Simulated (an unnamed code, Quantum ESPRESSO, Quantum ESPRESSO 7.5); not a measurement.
# Evanescent states of CsCaF3, cubic perovskite type, lattice constant set to 4.511 Å

Wanted: the complex band structure of CsCaF3, cubic perovskite type, lattice constant set to 4.511 Å, as for a tunnel barrier.

Calculated with Quantum ESPRESSO 7.5; plane-wave DFT, LDA, GBRV ultrasoft pseudopotentials (cross-check by the unnamed code with PAW datasets).

The structure was built from a prototype and need not be the compound's stable phase.

### Step 1. The starting structure

It takes space group Pm-3m (No. 221, cubic). The conventional cell has a = 4.511 Å, b = 4.511 Å, c = 4.511 Å, α = 90.00°, β = 90.00°, γ = 90.00°. Nearest to Cs lie 12 F at 3.19 Å. Nearest to F lie 2 Ca at 2.26 Å and 4 Cs at 3.19 Å. Ca has 6 F at 2.26 Å nearest. Farther neighbours and most contacts between anions are not listed.

### Step 2. Ground state

pwcond needs a cell whose third axis lies along the current and stands perpendicular to the other two.

File scf.in:

```
&control
  prefix = 'scf'
  outdir = './out'
  pseudo_dir = './pseudo'
  calculation = 'scf'
  tprnfor = .true.
/
&system
  ibrav = 0
  nat = 5
  ntyp = 3
  ecutwfc = 40
  ecutrho = 200
  occupations = 'fixed'
  nbnd = 24
/
&electrons
  conv_thr = 1e-09
  mixing_beta = 0.6
  electron_maxstep = 120
/
ATOMIC_SPECIES
  Cs  132.9055  cs_lda_v1.uspp.F.UPF
  F   18.9984  f_lda_v1.4.uspp.F.UPF
  Ca  40.0780  ca_lda_v1.uspp.F.UPF
CELL_PARAMETERS angstrom
  4.51100000000000 0.00000000000000 0.00000000000000
  0.00000000000000 4.51100000000000 0.00000000000000
  0.00000000000000 0.00000000000000 4.51100000000000
ATOMIC_POSITIONS crystal
  Cs  0.000000000000 0.000000000000 0.000000000000
  F   0.500000000000 0.500000000000 0.000000000000
  Ca  0.500000000000 0.500000000000 0.500000000000
  F   0.500000000000 0.000000000000 0.500000000000
  F   0.000000000000 0.500000000000 0.500000000000
K_POINTS automatic
  6 6 6 0 0 0
```

On the command line:

```
$ OMP_NUM_THREADS=1 mpirun -n 2 pw.x -nk 2 -in scf.in > scf.out
```

Output:

```text
Program PWSCF v.7.5 starts
[citation notice left out]

     Parallel version (MPI & OpenMP), running on       2 processor cores
     Number of MPI processes:                 2
     Threads/MPI process:                     1

     MPI processes distributed on     1 nodes
[...]
Current dimensions of program PWSCF are:
     Max number of different atomic species (ntypx) = 10
     Max number of k-points (npk) =  40000
     Max angular momentum in pseudopotentials (lmaxx) =  4
     Message from routine setup:
     using ibrav=0 with symmetry is DISCOURAGED, use correct ibrav instead

     K-points division:     npool     =       2
     Subspace diagonalization in iterative solution of the eigenvalue problem:
     a serial algorithm will be used

     G-vector sticks info
     --------------------
     sticks:   dense  smooth     PW     G-vecs:    dense   smooth      PW
     Sum        1153     933    285                29423    21247    3575

     Using Slab Decomposition

     bravais-lattice index     =            0
     lattice parameter (alat)  =       8.5246  a.u.
     unit-cell volume          =     619.4626 (a.u.)^3
     number of atoms/cell      =            5
     number of atomic types    =            3
     number of electrons       =        40.00
     number of Kohn-Sham states=           24
     kinetic-energy cutoff     =      40.0000  Ry
     charge density cutoff     =     200.0000  Ry
     scf convergence threshold =      1.0E-09
     mixing beta               =       0.6000
     number of iterations used =            8  plain     mixing
     Exchange-correlation= SLA  PZ   NOGX NOGC
                           (   1   1   0   0   0   0   0)

     celldm(1)=   8.524555  celldm(2)=   0.000000  celldm(3)=   0.000000
     celldm(4)=   0.000000  celldm(5)=   0.000000  celldm(6)=   0.000000

     crystal axes: (cart. coord. in units of alat)
               a(1) = (   1.000000   0.000000   0.000000 )
               a(2) = (   0.000000   1.000000   0.000000 )
               a(3) = (   0.000000   0.000000   1.000000 )

     reciprocal axes: (cart. coord. in units 2 pi/alat)
               b(1) = (  1.000000  0.000000  0.000000 )
               b(2) = (  0.000000  1.000000  0.000000 )
               b(3) = (  0.000000  0.000000  1.000000 )

     PseudoPot. # 1 for Cs read from file:
     ./pseudo/cs_lda_v1.uspp.F.UPF
     Pseudo is Ultrasoft + core correction, Zval =  9.0
     Generated by new atomic code, or converted to UPF format
     Using radial grid of  905 points,  6 beta functions with:
                l(1) =   0
                l(2) =   0
                l(3) =   1
                l(4) =   1
                l(5) =   2
                l(6) =   2
     Q(r) pseudized with  6 coefficients,  rinner =    1.500   1.500   1.500
                                                       1.500   1.500

     PseudoPot. # 2 for F  read from file:
     ./pseudo/f_lda_v1.4.uspp.F.UPF
     Pseudo is Ultrasoft, Zval =  7.0
     Generated by new atomic code, or converted to UPF format
     Using radial grid of  799 points,  4 beta functions with:
                l(1) =   0
                l(2) =   0
                l(3) =   1
                l(4) =   1
     Q(r) pseudized with  8 coefficients,  rinner =    0.950   0.950   0.950

     PseudoPot. # 3 for Ca read from file:
     ./pseudo/ca_lda_v1.uspp.F.UPF
     Pseudo is Ultrasoft + core correction, Zval = 10.0
     Generated by new atomic code, or converted to UPF format
     Using radial grid of  845 points,  6 beta functions with:
                l(1) =   0
                l(2) =   0
                l(3) =   1
                l(4) =   1
                l(5) =   2
                l(6) =   2
     Q(r) pseudized with  8 coefficients,  rinner =    1.500   1.500   1.500
                                                       1.500   1.500

     atomic species   valence    mass     pseudopotential
     Cs                9.00   132.90550     Cs( 1.00)
     F                 7.00    18.99840     F ( 1.00)
     Ca               10.00    40.07800     Ca( 1.00)

     48 Sym. Ops., with inversion, found

   Cartesian axes

     site n.     atom                  positions (alat units)
         1        Cs     tau(   1) = (   0.0000000   0.0000000   0.0000000  )
         2        F      tau(   2) = (   0.5000000   0.5000000   0.0000000  )
         3        Ca     tau(   3) = (   0.5000000   0.5000000   0.5000000  )
         4        F      tau(   4) = (   0.5000000   0.0000000   0.5000000  )
         5        F      tau(   5) = (   0.0000000   0.5000000   0.5000000  )

     number of k points=    20
                       cart. coord. in units 2pi/alat
        k(    1) = (   0.0000000   0.0000000   0.0000000), wk =   0.0092593
        k(    2) = (   0.0000000   0.0000000   0.1666667), wk =   0.0555556
        k(    3) = (   0.0000000   0.0000000   0.3333333), wk =   0.0555556
        k(    4) = (   0.0000000   0.0000000  -0.5000000), wk =   0.0277778
        k(    5) = (   0.0000000   0.1666667   0.1666667), wk =   0.1111111
        k(    6) = (   0.0000000   0.1666667   0.3333333), wk =   0.2222222
        k(    7) = (   0.0000000   0.1666667  -0.5000000), wk =   0.1111111
        k(    8) = (   0.0000000   0.3333333   0.3333333), wk =   0.1111111
        k(    9) = (   0.0000000   0.3333333  -0.5000000), wk =   0.1111111
        k(   10) = (   0.0000000  -0.5000000  -0.5000000), wk =   0.0277778
[...]
k(   20) = (  -0.5000000  -0.5000000  -0.5000000), wk =   0.0092593

     Dense  grid:    29423 G-vectors     FFT dimensions: (  40,  40,  40)

     Smooth grid:    21247 G-vectors     FFT dimensions: (  36,  36,  36)

     Estimated max dynamical RAM per process >      78.41 MB

     Estimated total dynamical RAM >     149.64 MB

     Check: negative core charge=   -0.000001

     Initial potential from superposition of free atoms

     starting charge      39.9634, renormalised to      40.0000
     Starting wfcs are   35 randomized atomic wfcs

     total cpu time spent up to now is        1.4 secs

     per-process dynamical memory:    39.1 Mb

     Self-consistent Calculation

     iteration #  1     ecut=    40.00 Ry     beta= 0.60
     Davidson diagonalization with overlap
     ethr =  1.00E-02,  avg # of iterations =  2.0

     total cpu time spent up to now is        2.0 secs

     total energy              =    -284.17914222 Ry
     estimated scf accuracy    <       0.60495900 Ry

     iteration #  2     ecut=    40.00 Ry     beta= 0.60
[...]
total energy              =    -284.34131044 Ry
     estimated scf accuracy    <       0.46485091 Ry

     iteration #  3     ecut=    40.00 Ry     beta= 0.60
[...]
total energy              =    -284.42924123 Ry
     estimated scf accuracy    <       0.00451889 Ry

     iteration #  4     ecut=    40.00 Ry     beta= 0.60
[...]
total energy              =    -284.43016941 Ry
     estimated scf accuracy    <       0.00125141 Ry

     iteration #  5     ecut=    40.00 Ry     beta= 0.60
[...]
total energy              =    -284.43044505 Ry
     estimated scf accuracy    <       0.00001178 Ry

     iteration #  6     ecut=    40.00 Ry     beta= 0.60
[...]
total energy              =    -284.43045037 Ry
     estimated scf accuracy    <       0.00000181 Ry

     iteration #  7     ecut=    40.00 Ry     beta= 0.60
[...]
total energy              =    -284.43045112 Ry
     estimated scf accuracy    <       0.00000003 Ry

     iteration #  8     ecut=    40.00 Ry     beta= 0.60
[...]
total energy              =    -284.43045117 Ry
     estimated scf accuracy    <          1.8E-09 Ry

     iteration #  9     ecut=    40.00 Ry     beta= 0.60
[...]
End of self-consistent calculation

          k = 0.0000 0.0000 0.0000 (  2601 PWs)   bands (ev):

   -32.7970 -16.5461 -16.3140 -16.3140 -14.7920 -14.1860 -14.1860 -14.1860
    -1.7976  -1.7976  -1.7976   1.7046   1.7046   1.7046   1.9174   1.9174
     1.9174   2.3017   2.3017   2.3017   9.1710  10.7254  10.7255  10.7255

          k = 0.0000 0.0000 0.1667 (  2645 PWs)   bands (ev):

   -32.7959 -16.5973 -16.3956 -16.3134 -14.8111 -14.1848 -14.1848 -13.9723
    -1.8141  -1.7643  -1.7643   1.5136   1.6726   1.6726   1.8765   1.8849
     1.8849   2.0872   2.2540   2.2540   9.5924  10.7224  10.8175  10.9457

          k = 0.0000 0.0000 0.3333 (  2657 PWs)   bands (ev):

   -32.7936 -16.7882 -16.4145 -16.3120 -14.8479 -14.1823 -14.1823 -13.5984
    -1.8463  -1.6942  -1.6942   1.1080   1.5557   1.5557   1.7443   1.7973
     1.8883   1.8883   2.1451   2.1451  10.4147  11.0345  11.4690  11.4695

          k = 0.0000 0.0000-0.5000 (  2666 PWs)   bands (ev):

   -32.7924 -16.8845 -16.4047 -16.3114 -14.8666 -14.1811 -14.1811 -13.4275
    -1.8622  -1.6571  -1.6571   0.8982   1.4835   1.4835   1.6039   1.7588
     1.9243   1.9243   2.0700   2.0700  10.8685  11.1681  11.8278  11.8281

          k = 0.0000 0.1667 0.1667 (  2650 PWs)   bands (ev):

   -32.7947 -16.6142 -16.4778 -16.3484 -14.8265 -14.1836 -13.9747 -13.9682
    -1.8572  -1.7434  -1.7291   1.4052   1.5698   1.6636   1.7520   1.8304
     1.9101   1.9532   2.2040   2.2565   9.9641  10.7906  10.8844  11.1508

          k = 0.0000 0.1667 0.3333 (  2653 PWs)   bands (ev):

   -32.7924 -16.7803 -16.5226 -16.3499 -14.8562 -14.1812 -13.9697 -13.5978
    -1.8995  -1.7490  -1.6548   1.0642   1.4325   1.5191   1.5716   1.8090
     1.8289   1.9711   2.0908   2.1954  10.6976  11.0774  11.2653  11.5259

[...]
highest occupied, lowest unoccupied level (ev):     2.3176    9.1710

!    total energy              =    -284.43045117 Ry
     estimated scf accuracy    <          7.9E-10 Ry

     The total energy is the sum of the following terms:
     one-electron contribution =    -116.65029949 Ry
     hartree contribution      =      78.59831077 Ry
     xc contribution           =     -69.62692936 Ry
     ewald contribution        =    -176.75153308 Ry

     convergence has been achieved in   9 iterations

     Forces acting on atoms (cartesian axes, Ry/au):

     atom    1 type  1   force =     0.00000000    0.00000000    0.00000000
     atom    2 type  2   force =     0.00000000    0.00000000    0.00000000
     atom    3 type  3   force =     0.00000000    0.00000000    0.00000000
     atom    4 type  2   force =     0.00000000    0.00000000    0.00000000
     atom    5 type  2   force =     0.00000000    0.00000000    0.00000000

     Total force =     0.000000     Total SCF correction =     0.000000

[...]
=------------------------------------------------------------------------------=
   JOB DONE.
=------------------------------------------------------------------------------=
```

Elapsed: 8.6 s, on 2 MPI ranks of AMD EPYC 9R14 (Zen 4), shared host; peak memory 0.19 GiB; 17 s of CPU time.

Numbers from this step:

| Property | Result |
| --- | --- |
| free energy | -3869.8734 eV |
| valence top, on the run's zero | 2.318 eV |
| conduction bottom, on the run's zero | 9.171 eV |
| gap by band count | 6.853 eV |

The program's own clock; routines nest. Time by routine:

```tsv
routine	wall time (s)	calls
PWSCF	7.91	1
electrons	6.29	1
c_bands	4	9
cegterg	3.46	90
h_psi	2.75	465
fftw	2.37	15774
vloc_psi	2.34	465
sum_band	1.38	9
init_run	1.27	1
newd	0.95	10
hinit0	0.49	1
wfcinit	0.41	1
calbec	0.29	595
fft	0.29	62
```

The run needed 9 iterations to bring the estimated error under 1e-09 Ry.

[end of part 1 of 3]

[Logs are printed without paths, hosts, clocks, repeated set-up lines and the standing remarks that a program may print on its own settings, such as how far it seeks lower states.]

[Hosts, paths, dates, database ids (printed as entryN), source tags and the programs' standing remarks are cut or masked in the printed files.]

[Maps of the electrostatic potential energy from the unnamed code leave out the sawtooth potential of an applied field or a dipole correction, so their vacuum need not be flat; planar profiles and work functions include it.]
